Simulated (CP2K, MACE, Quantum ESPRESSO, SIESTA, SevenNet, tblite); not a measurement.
# Counterpoise by hand: h-BN on Pt(111) (46 atoms), CP2K double zeta, PBE+D3(BJ)

The cell holds 46 atoms (28 Pt, 9 B and 9 N). Recipe: 1 layer(s) of h-BN at its own lattice constant on a slab of Pt(111) strained in the plane by up to 1.5 % to a common cell of 49 Å^2; gaps of 3.25 Å as starting values, 15 Å of vacuum, lowest layers held; not relaxed, displaced by a Gaussian of 0.01 Å. Lattice constants are starting values near those of PBE.

Calculated with CP2K 2026.2: PBE+D3(BJ); DZVP-UZH, GTH-PBE potentials, 600 Ry; k-points Γ. All runs use one cell and frozen positions; the face is 49.18 Å².

| run | free energy (eV) |
| --- | --- |
| whole cell | -94745.186 |
| lower part alone | -91589.465 |
| upper part alone | -3154.035 |
| lower part, with the upper part's basis functions | -91589.515 |
| upper part, with the lower part's basis functions | -3154.073 |

**Question.** Find the interaction energy per area with and without counterpoise, and the basis set superposition error of each part.

**Working.**

Uncorrected: -94745.186 − (-91589.465) − (-3154.035) = -1.686 eV, or -34.3 meV/Å².

The added functions change the lower part by -91589.515 − (-91589.465) = -0.050 eV and the upper part by -3154.073 − (-3154.035) = -0.038 eV, both downwards, as a larger basis should.

Counterpoise: -94745.186 − (-91589.515) − (-3154.073) = -1.598 eV, or -32.5 meV/Å².

A plane-wave run of the same three cells (Quantum ESPRESSO, PBE+D3(BJ); plane waves, SSSP efficiency, 60/480 Ry; k-points Γ), whose basis doesn't follow the atoms, gives -1.647 eV, or -33.5 meV/Å². The uncorrected value lies 0.8 meV/Å² from it and the corrected one 1.0, on the other side.

Limits: the two programs also differ in potentials, and the geometry isn't a DFT minimum.

Wall times in the study that this comes from, which may hold more runs than are used here, on shared hosts:

| program | run | level | formula | atoms | k-mesh | basis | hardware | runs | wall time |
| --- | --- | --- | --- | --- | --- | --- | --- | --- | --- |
| Quantum ESPRESSO's pw.x | SCF | PBE+D3(BJ) | B9Pt28N9; Pt; BN | 18 to 46 | 1×1×1 | – | 4 MPI ranks of Arm Neoverse V1 | 7 | 84 s to 12 min each |

[Hosts, paths, dates, database ids (printed as entryN), source tags and the programs' standing remarks are cut or masked in the printed files.]

[This study's Quantum ESPRESSO runs used version 7.5.]
